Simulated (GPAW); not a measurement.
## N K ELNES/XANES of Ta2N (P-3m1) from DFT

Aim: the near-edge shape at the N K edge of Ta2N (P-3m1), and what the core hole does to it.

Main program and level: GPAW 26.7.0; X-ray absorption from dipole matrix elements to empty bands, plane-wave PAW LDA, without spin-orbit coupling.

## (1) Set-up

Symmetry: P-3m1, No. 164, trigonal system. The conventional cell has a = 3.113 Å, b = 3.113 Å, c = 4.870 Å, α = 90.00°, β = 90.00°, γ = 120.00°. Nearest to Ta lie 3 N at 2.18 Å. Nearest to N lie 6 Ta at 2.18 Å. Farther neighbours and most contacts between anions are not listed.

Structure file:

```
Ta N
1.0
     3.11286    0.00000    0.00000
    -1.55643    2.69582    0.00000
     0.00000    0.00000    4.86984
Ta N
2 1
Direct
  0.33333 0.66667 0.25471
  0.66667 0.33333 0.74529
  0.00000 0.00000 0.00000
```

## (2) Ground state of the crystal

The ground state comes first: it tells whether the system has a gap, which decides how the excited electron is treated.

Contents of scf.py:

```python
import numpy as np
from ase import Atoms
from ase.parallel import parprint, paropen
from gpaw import GPAW, PW, FermiDirac, Mixer, MixerDif, setup_paths
from gpaw.test import gen
setup_paths.insert(0, '.')
gen('N', name='nch1s', xcname='LDA', corehole=(1, 0, 0), write_xml=True)
from gpaw.mpi import world
world.barrier()

atoms = Atoms('Ta2N',
    cell=[[3.11286151, 0, 0],
     [-1.55643075, 2.69581714, 0],
     [0, 0, 4.869841]],
    scaled_positions=[[0.33333333, 0.66666667, 0.254711],
     [0.66666667, 0.33333333, 0.745289],
     [0, 0, 0]],
    pbc=True)
atoms.calc = calc = GPAW(legacy_gpaw=True, mode=PW(500), xc='LDA', setups={2: 'nch1s'},
    kpts={'size': (9, 9, 5), 'gamma': True}, occupations=FermiDirac(0.05),
    charge=0, mixer=Mixer(0.1, 5, 50), maxiter=150,
    convergence={'density': 0.0001}, txt='scf.txt')
energy = atoms.get_potential_energy() + calc.get_reference_energy()
ef = calc.get_fermi_level()
out = dict(energy=energy, fermi=ef, forces=atoms.get_forces().tolist())
parprint(f'all-electron energy {energy:.4f} eV, Fermi level {ef:.4f} eV')
ev = np.array([[calc.get_eigenvalues(k, s) for k in range(len(calc.get_ibz_k_points()))] for s in range(calc.get_number_of_spins())])
out['homo'], out['lumo'], out['counts'] = ev[ev < ef].max(), ev[ev > ef].min(), sorted(set((ev < ef).sum((0, 2)).tolist()))
out['filled'] = (ev[:, 0] < ef).sum(1).tolist()
import json
with paropen('out.json', 'w') as f:
    json.dump(out, f)
```

Started as:

```bash
$ OMP_NUM_THREADS=1 mpirun -n 2 gpaw python scf.py
```

Numbers of over 12 decimals in the logs are rounded to 6 here.

Log:

```text
Input parameters:
  convergence: {density: 0.0001}
  kpts: {gamma: True,
         size: (9, 9, 5)}
  maxiter: 150
  mixer: {backend: pulay,
          beta: 0.1,
          method: separate,
          nmaxold: 5,
          weight: 50}
  mode: {ecut: 500.0,
         name: pw}
  occupations: {fixmagmom: False,
                name: fermi-dirac,
                width: 0.05}
  setups: {2: nch1s}

Initialize ...

[... PAW data sets ...]

Reference energy: -849315.513607  # eV

Spin-paired calculation

[... convergence settings ...]
Symmetries present (total): 2
  [... symmetry matrices ...]

405 k-points: 9 x 9 x 5 Monkhorst-Pack grid
203 k-points in the irreducible part of the Brillouin zone
       k-points in crystal coordinates                weights
   0:     0.00000000    0.00000000    0.00000000          1/405
   1:     0.00000000    0.00000000    0.20000000          2/405
   2:     0.00000000    0.00000000    0.40000000          2/405
   3:     0.00000000    0.11111111   -0.40000000          2/405
   4:     0.00000000    0.11111111   -0.20000000          2/405
   5:     0.00000000    0.11111111    0.00000000          2/405
   6:     0.00000000    0.11111111    0.20000000          2/405
   7:     0.00000000    0.11111111    0.40000000          2/405
   8:     0.00000000    0.22222222   -0.40000000          2/405
   9:     0.00000000    0.22222222   -0.20000000          2/405
          ...
 202:     0.44444444    0.44444444    0.40000000          2/405

Wave functions: Plane wave expansion
  Cutoff energy: 500.000 eV
  Number of coefficients (min, max): 1023, 1085
  Pulay-stress correction: 0.000000 eV/Ang^3 (de/decut=0.000000)
  Using FFTW library
  Wavefunction extrapolation:
    Improved wavefunction reuse through dual PAW basis

Occupation numbers: Fermi-Dirac:
  width: 0.0500  # eV

Eigensolver
   Davidson(niter=2)

Densities:
  Coarse grid: 18*18*27 grid
  Fine grid: 36*36*54 grid
  Total Charge: 0.000000

Density mixing:
  Method: separate
  Backend: pulay
  Linear mixing parameter: 0.1
  old densities: 5
  Width of damping distribution: 1.1
  Damping of long wavelength oscillations: 50

[... Hamiltonian set-up ...]
Number of atoms: 3
Number of atomic orbitals: 30
Number of bands in calculation: 23
Number of valence electrons: 31
Bands to converge: occupied

... initialized

Initializing position-dependent things.

Density initialized from atomic densities
Creating initial wave functions:
  23 bands from LCAO basis set

            Ta

         Ta

       N

Atomic positions and initial magnetic moments

Positions:
   0 Ta    -0.000000    1.797211    1.240402    ( 0.0000,  0.0000,  0.0000)
   1 Ta     1.556431    0.898606    3.629439    ( 0.0000,  0.0000,  0.0000)
   2 N      0.000000    0.000000    0.000000    ( 0.0000,  0.0000,  0.0000)

Unit cell:
           periodic     x           y           z      points  spacing
  1. axis:    yes    3.112862    0.000000    0.000000    18     0.1498
  2. axis:    yes   -1.556431    2.695817    0.000000    18     0.1498
  3. axis:    yes    0.000000    0.000000    4.869841    27     0.1804

  Lengths:   3.112862   3.112862   4.869841
  Angles:   90.000000  90.000000 120.000000

Effective grid spacing dv^(1/3) = 0.1672

iter:   1   -34.682639
iter:   2   -33.969980   -1.03  -1.13
iter:   3   -33.373938   -1.13  -1.23
iter:   4   -33.328049   -2.02  -1.50
iter:   5   -33.293895   -1.61  -1.59
iter:   6   -33.310069   -2.04  -2.04
iter:   7   -33.290726   -2.81  -2.33
iter:   8   -33.304169   -2.75  -2.66
iter:   9   -33.288335   -2.61  -2.38
iter:  10   -33.288001   -3.98  -3.12
iter:  11   -33.287960c  -5.17  -3.56
iter:  12   -33.287959c  -5.34  -3.72
iter:  13   -33.287959c  -5.66  -3.76
iter:  14   -33.287961c  -6.13  -4.16c
iter:  15   -33.287957c  -6.99  -4.13c
iter:  16   -33.287957c  -7.63c -4.35c

Converged after 16 iterations.

Dipole moment: (0.000000, -0.000000, -0.000000) |e|*Ang

Energy contributions relative to reference atoms: (reference = -849315.513607)

Kinetic:        +13.173798
Potential:      -16.109283
External:        +0.000000
XC:             -29.754278
Entropy (-ST):   -0.013977
Local:           -0.591206
SIC:             +0.000000
--------------------------
Free energy:    -33.294945
Extrapolated:   -33.287957

Showing only first 2 kpts
 Kpt  Band  Eigenvalues  Occupancy
  0    13     12.34186    2.00000
  0    14     12.74972    1.99075
  0    15     12.74972    1.99075
  0    16     13.25334    0.01802

  1    13     11.73168    2.00000
  1    14     12.36381    2.00000
  1    15     12.36381    2.00000
  1    16     13.65088    0.00001

Fermi level: 13.01832

No gap
No difference between direct/indirect transitions

Forces in eV/Ang:
  0 Ta    0.00001   -0.00001   -0.44945
  1 Ta   -0.00001    0.00001    0.44945
  2 N     0.00000    0.00000    0.00000
Scalar-relativistic atomic LDA calculation for N (Nitrogen, Z=7)
Core hole in 1s state (1s occupation: 2.0)
300 radial gridpoints.
|------------------------------------------------|
|------------------------------------------------|
[... the atom generator's iteration count ...]

Energy contributions:
-------------------------
Kinetic:      +53.816217
XC:            -6.142385
Potential:   -101.727472
-------------------------
Total:        -54.053639

state      eigenvalue         ekin         rmax
-----------------------------------------------
1s^2.0 :   -14.019608    21.782698        0.149
2s^2.0 :    -0.676924     2.368146        1.016
2p^3.0 :    -0.265967     1.838177        0.965
-----------------------------------------------
(units: Bohr and Hartree)

Generating PAW setup
Kinetic energy of the core from tauc = 43.592016
Cutoffs:
rc(s)=1.140
rc(p)=1.000
rc(d)=1.090
rc(vbar)=1.120
rc(comp)=1.090
rc(nct)=1.140

Kinetic energy of the core states: 43.565395
Charge: 0.0
Core electrons: 2.0
Valence electrons: 5.0
Pseudo-core charge: 0.013034
Shape function alpha=8.417
Pseudo-electron charge 5.012684
state    eigenvalue         norm
--------------------------------
2s(2) :    -0.676924     1.071713
*s    :     0.323076
2p(3) :    -0.265967     0.952074
*p    :     0.734033
*d    :     0.000000
--------------------------------

Diagonalizing with gridspacing h=0.050

state   all-electron     PAW
-------------------------------
2s:      -0.676924    -0.677975
2p:      -0.265967    -0.268121
*d:                    0.048644
*f:                    0.076426
-------------------------------
all-electron energy -849348.8016 eV, Fermi level 13.0183 eV
```

It took 2 min on 2 MPI ranks of Arm Neoverse N1, shared host; peak memory 0.24 GiB.

The mesh shows no gap, so the system is treated as a metal and the core electron is put at the Fermi level (neutral cell).

## (3) Spectrum without a core hole, N atom 3

Without a hole the spectrum is the empty density of states of the right symmetry on the absorber, weighted by matrix elements. It needs only the small cell and serves as the baseline. The data set with a hole of occupation 0 only carries the core orbital.

The absorber has 6 Ta at 2.18 Å (octahedral, site symmetry -3m).

Contents of xas.py:

```python
import numpy as np
from ase import Atoms
from ase.parallel import parprint, paropen
from gpaw import GPAW, PW, FermiDirac, Mixer, MixerDif, setup_paths
from gpaw.test import gen
setup_paths.insert(0, '.')
gen('N', name='nch1s', xcname='LDA', corehole=(1, 0, 0), write_xml=True)
from gpaw.mpi import world
world.barrier()

atoms = Atoms('Ta2N',
    cell=[[3.11286151, 0, 0],
     [-1.55643075, 2.69581714, 0],
     [0, 0, 4.869841]],
    scaled_positions=[[0.33333333, 0.66666667, 0.254711],
     [0.66666667, 0.33333333, 0.745289],
     [0, 0, 0]],
    pbc=True)
atoms.calc = calc = GPAW(legacy_gpaw=True, mode=PW(500), xc='LDA', setups={2: 'nch1s'},
    kpts={'size': (12, 12, 7), 'gamma': True}, occupations=FermiDirac(0.1),
    charge=0, mixer=Mixer(0.1, 5, 50), maxiter=150,
    convergence={'density': 0.0001}, txt='scf.txt')
energy = atoms.get_potential_energy() + calc.get_reference_energy()
ef = calc.get_fermi_level()
out = dict(energy=energy, fermi=ef, forces=atoms.get_forces().tolist())
parprint(f'all-electron energy {energy:.4f} eV, Fermi level {ef:.4f} eV')
ev = np.array([[calc.get_eigenvalues(k, s) for k in range(len(calc.get_ibz_k_points()))] for s in range(calc.get_number_of_spins())])
out['homo'], out['lumo'], out['counts'] = ev[ev < ef].max(), ev[ev > ef].min(), sorted(set((ev < ef).sum((0, 2)).tolist()))
out['filled'] = (ev[:, 0] < ef).sum(1).tolist()

from ase.units import Ha
from gpaw.xas import dipole_matrix_elements
nb = int(calc.get_number_of_electrons() / 2) + 38
top = nb
nscf = calc.fixed_density(kpts={'size': (7, 7, 4), 'gamma': True},
    convergence={'eigenstates': 1.0}, txt='nscf.txt')
nscf.diagonalize_full_hamiltonian(nbands=nb)
cell = atoms.cell.array
ops = [cell.T @ U.T @ np.linalg.inv(cell.T) for U in nscf.wfs.kd.symmetry.op_scc]
E = np.arange(-25, 34, 0.1)
fwhm = np.interp(E, [4, 25], [0.9, 3.5])
Y, X, zero, highest = 0, 0, 1e9, 1e9
for spin in range(nscf.get_number_of_spins()):
    wfs = nscf.wfs
    A = dipole_matrix_elements(wfs.setups[2])
    eps = np.zeros((wfs.kd.nibzkpts, nb))
    d = np.zeros((3, A.shape[1], wfs.kd.nibzkpts, nb), complex)
    for kpt in wfs.kpt_u:
        if kpt.s == spin and 2 in kpt.P_ani:
            eps[kpt.k] = kpt.eps_n * Ha
            d[:, :, kpt.k] = (kpt.weight * wfs.nspins / 2) ** 0.5 * np.inner(A, kpt.P_ani[2])
    world.sum(eps)
    world.sum(d)
    T = np.einsum('amkn,bmkn->abkn', d, d.conj()).real
    T = sum(np.einsum('ai,ijkn,bj->abkn', R, T, R) for R in ops) / len(ops)
    empty = eps > ef
    zero, highest = min(zero, eps[empty].min()), min(highest, eps[:, top - 1].min())
    lines = [(eps, T, empty)] if spin == 0 else lines + [(eps, T, empty)]
for eps, T, empty in lines:
    f = np.einsum('aakn->akn', T).reshape(3, -1)
    x = eps.ravel() - zero
    w = np.interp(x, E, fwhm) / 2.35482
    g = np.exp(-0.5 * ((E[:, None] - x) / w) ** 2) / (w * (2 * np.pi) ** 0.5)
    Y = Y + (f * empty.ravel()) @ g.T
    X = X + (f * ~empty.ravel()) @ g.T
out.update(E=E.round(2).tolist(), xas=Y.tolist(), xes=X.tolist(), zero=zero, valid=highest - zero, nk=len(eps), nb=nb)
for i in range(0, len(E), 10):
    parprint(f'{E[i]:7.2f}', *(f'{v:10.3e}' for v in Y[:, i]))
import json
with paropen('out.json', 'w') as f:
    json.dump(out, f)
```

Started as:

```bash
$ OMP_NUM_THREADS=1 mpirun -n 2 gpaw python xas.py
```

Log:

```text
Input parameters:
  convergence: {density: 0.0001}
  kpts: {gamma: True,
         size: (12, 12, 7)}
  maxiter: 150
  mixer: {backend: pulay,
          beta: 0.1,
          method: separate,
          nmaxold: 5,
          weight: 50}
  mode: {ecut: 500.0,
         name: pw}
  occupations: {fixmagmom: False,
                name: fermi-dirac,
                width: 0.1}
  setups: {2: nch1s}

Initialize ...

[...]
*p    :     0.734033
*d    :     0.000000
--------------------------------

Diagonalizing with gridspacing h=0.050

state   all-electron     PAW
-------------------------------
2s:      -0.676924    -0.677975
2p:      -0.265967    -0.268121
*d:                    0.048644
*f:                    0.076426
-------------------------------
all-electron energy -849348.8120 eV, Fermi level 12.9894 eV
[...]
32.00  1.108e-04  1.108e-04  9.602e-05
  33.00  9.111e-05  9.111e-05  1.046e-04
[key lines of the parts left out:]
Converged after 16 iterations.
Dipole moment: (-0.000000, -0.000000, -0.000000) |e|*Ang
Free energy:    -33.319302
Fermi level: 12.98941
```

It took 9.1 min on 2 MPI ranks; peak memory 0.52 GiB; 18 min of CPU time.

The N K spectrum, N atom 3, no core hole (energy from the lowest empty level; intensity scaled to a mean of 1 over the first 20 eV; polarised curves are means over the symmetry-equivalent atoms):

```tsv
E (eV)	isotropic	ε ⊥ c	ε ∥ c
-2.0	0.00	0.00	0.00
-1.5	0.00	0.00	0.00
-1.0	0.00	0.00	0.00
-0.5	0.08	0.09	0.08
0.0	0.53	0.55	0.49
0.5	1.05	1.13	0.89
1.0	1.20	1.25	1.10
1.5	1.58	1.68	1.39
2.0	1.75	1.84	1.56
2.5	1.61	1.42	1.98
3.0	1.47	1.39	1.62
3.5	1.19	1.09	1.39
4.0	1.13	0.91	1.59
4.5	1.45	1.28	1.80
5.0	1.57	1.54	1.64
5.5	1.67	1.88	1.26
6.0	1.66	2.00	0.98
6.5	1.46	1.77	0.85
7.0	1.18	1.32	0.91
7.5	1.01	0.94	1.15
8.0	0.95	0.79	1.27
8.5	0.93	0.79	1.22
9.0	1.06	0.98	1.21
9.5	1.21	1.18	1.27
10.0	1.24	1.19	1.34
10.5	1.14	1.07	1.29
11.0	0.99	0.94	1.10
11.5	0.84	0.85	0.82
12.0	0.74	0.82	0.58
12.5	0.74	0.88	0.45
13.0	0.80	0.97	0.46
13.5	0.85	1.01	0.53
14.0	0.83	0.94	0.61
14.5	0.76	0.80	0.66
15.0	0.68	0.68	0.69
15.5	0.63	0.61	0.69
16.0	0.60	0.57	0.68
16.5	0.58	0.54	0.68
17.0	0.56	0.51	0.67
17.5	0.53	0.47	0.64
18.0	0.49	0.44	0.58
18.5	0.44	0.41	0.51
19.0	0.41	0.38	0.46
19.5	0.39	0.37	0.43
20.0	0.39	0.36	0.45
20.5	0.41	0.37	0.49
21.0	0.43	0.38	0.55
21.5	0.46	0.39	0.61
22.0	0.49	0.40	0.67
22.5	0.52	0.42	0.71
23.0	0.54	0.44	0.72
23.5	0.55	0.46	0.72
24.0	0.56	0.49	0.71
24.5	0.57	0.51	0.68
25.0	0.57	0.53	0.65
25.5	0.57	0.56	0.61
26.0	0.58	0.59	0.57
26.5	0.59	0.63	0.52
27.0	0.61	0.68	0.48
27.5	0.63	0.73	0.44
28.0	0.65	0.77	0.40
28.5	0.66	0.81	0.38
29.0	0.68	0.83	0.38
29.5	0.68	0.83	0.39
30.0	0.68	0.82	0.42
30.5	0.68	0.79	0.45
31.0	0.66	0.75	0.49
31.5	0.64	0.70	0.53
32.0	0.61	0.64	0.56
```

Main maxima below 24 eV (height): 1.9 eV (1.76), 5.7 eV (1.69), 9.9 eV (1.25) and 13.6 eV (0.85). A K edge sees empty p states; the first features are N p mixed into the empty d states of the Ta neighbours, and the broad ones above probably into the cations' higher empty bands.

The same matrix elements for filled bands give the N K emission of N atom 3 (ground-state approximation; energy from the lowest empty level, largest value 1):

```tsv
E (eV)	emission
-24.00	0.00
-23.25	0.00
-22.50	0.00
-21.75	0.00
-21.00	0.00
-20.25	0.00
-19.50	0.00
-18.75	0.00
-18.00	0.00
-17.25	0.00
-16.50	0.00
-15.75	0.00
-15.00	0.00
-14.25	0.00
-13.50	0.00
-12.75	0.00
-12.00	0.00
-11.25	0.00
-10.50	0.00
-9.75	0.00
-9.00	0.04
-8.25	0.34
-7.50	0.42
-6.75	0.89
-6.00	0.62
-5.25	0.03
-4.50	0.01
-3.75	0.04
-3.00	0.07
-2.25	0.09
-1.50	0.06
-0.75	0.03
0.00	0.02
0.75	0.00
1.50	0.00
2.25	0.00
3.00	0.00
```

Emission maxima: -6.4 eV (1.00) and -2.0 eV (0.09).

## (4) Reference energy of the supercell

The photon energy needs a difference of total energies, so the cell and mesh of the coming hole run are first run without a hole.

scf.py: that of step 2 with these lines changed.

```diff
@@ -10,12 +10,21 @@
 
-atoms = Atoms('Ta2N',
-    cell=[[3.11286151, 0, 0],
-     [-1.55643075, 2.69581714, 0],
-     [0, 0, 4.869841]],
-    scaled_positions=[[0.33333333, 0.66666667, 0.254711],
-     [0.66666667, 0.33333333, 0.745289],
-     [0, 0, 0]],
+atoms = Atoms('Ta8N4',
+    cell=[[-3.11286151, 0, -4.869841],
+     [3.11286151, 0, -4.869841],
+     [3.11286151, -5.39163429, 0]],
+    scaled_positions=[[0.70597783, 0.03931117, 0.66666667],
+     [0.70597783, 0.03931117, 0.16666667],
+     [0.20597783, 0.53931117, 0.66666667],
+     [0.20597783, 0.53931117, 0.16666667],
+     [0.29402217, 0.96068883, 0.83333333],
+     [0.29402217, 0.96068883, 0.33333333],
+     [0.79402217, 0.46068883, 0.83333333],
+     [0.79402217, 0.46068883, 0.33333333],
+     [0, 0, 0],
+     [0, 0, 0.5],
+     [0.5, 0.5, 0],
+     [0.5, 0.5, 0.5]],
     pbc=True)
-atoms.calc = calc = GPAW(legacy_gpaw=True, mode=PW(500), xc='LDA', setups={2: 'nch1s'},
-    kpts={'size': (9, 9, 5), 'gamma': True}, occupations=FermiDirac(0.05),
+atoms.calc = calc = GPAW(legacy_gpaw=True, mode=PW(500), xc='LDA', setups={8: 'nch1s'},
+    kpts={'size': (4, 4, 4), 'gamma': True}, occupations=FermiDirac(0.1),
     charge=0, mixer=Mixer(0.1, 5, 50), maxiter=150,
```

Started as:

```bash
$ OMP_NUM_THREADS=1 mpirun -n 2 gpaw python scf.py
```

Log:

```text
Input parameters:
  convergence: {density: 0.0001}
  kpts: {gamma: True,
         size: (4, 4, 4)}
  maxiter: 150
  mixer: {backend: pulay,
          beta: 0.1,
          method: separate,
          nmaxold: 5,
          weight: 50}
  mode: {ecut: 500.0,
         name: pw}
  occupations: {fixmagmom: False,
                name: fermi-dirac,
                width: 0.1}
  setups: {8: nch1s}

Initialize ...

[...]
<dir> UserWarning: Initial realspace grid (30,30,35) inconsistent with symmetries.
  warnings.warn(
<dir> UserWarning: Using symmetrized grid: (35,35,35).

  warnings.warn('Using symmetrized grid: ({},{},{}).\n'.format(*N_c))
<dir> UserWarning: Initial realspace grid (30,30,35) inconsistent with symmetries.
  warnings.warn(
<dir> UserWarning: Using symmetrized grid: (35,35,35).

  warnings.warn('Using symmetrized grid: ({},{},{}).\n'.format(*N_c))
all-electron energy -3397395.1877 eV, Fermi level 13.0140 eV
[key lines of the parts left out:]
Converged after 26 iterations.
Dipole moment: (-0.000000, 0.000000, 0.000000) |e|*Ang
Free energy:   -133.226618
Fermi level: 13.01403
```

Run time: 7.5 min. Hardware: 2 MPI ranks; peak memory 0.41 GiB; 15 min of CPU time.

Reference energy: -3397395.188 eV with the cores included.

(Part 1 of 3 ends here.)

[Banner, clock and machine lines of the logs are left out without a mark of their own.]

[Logs are printed without paths, hosts, clocks, repeated set-up lines and the standing remarks that a program may print on its own settings, such as how far it seeks lower states.]

[Hosts, paths, dates, database ids (printed as entryN), source tags and the programs' standing remarks are cut or masked in the printed files.]

[Lists of maxima count a maximum above −3 eV only where it reaches 4 % of the highest in the window and stands out from its surroundings by 2 % of it (1.5 % where it reaches 55 %); shoulders and weaker maxima are passed over, and of the rest the first, up to two pre-edge ones and the few strongest are named.]
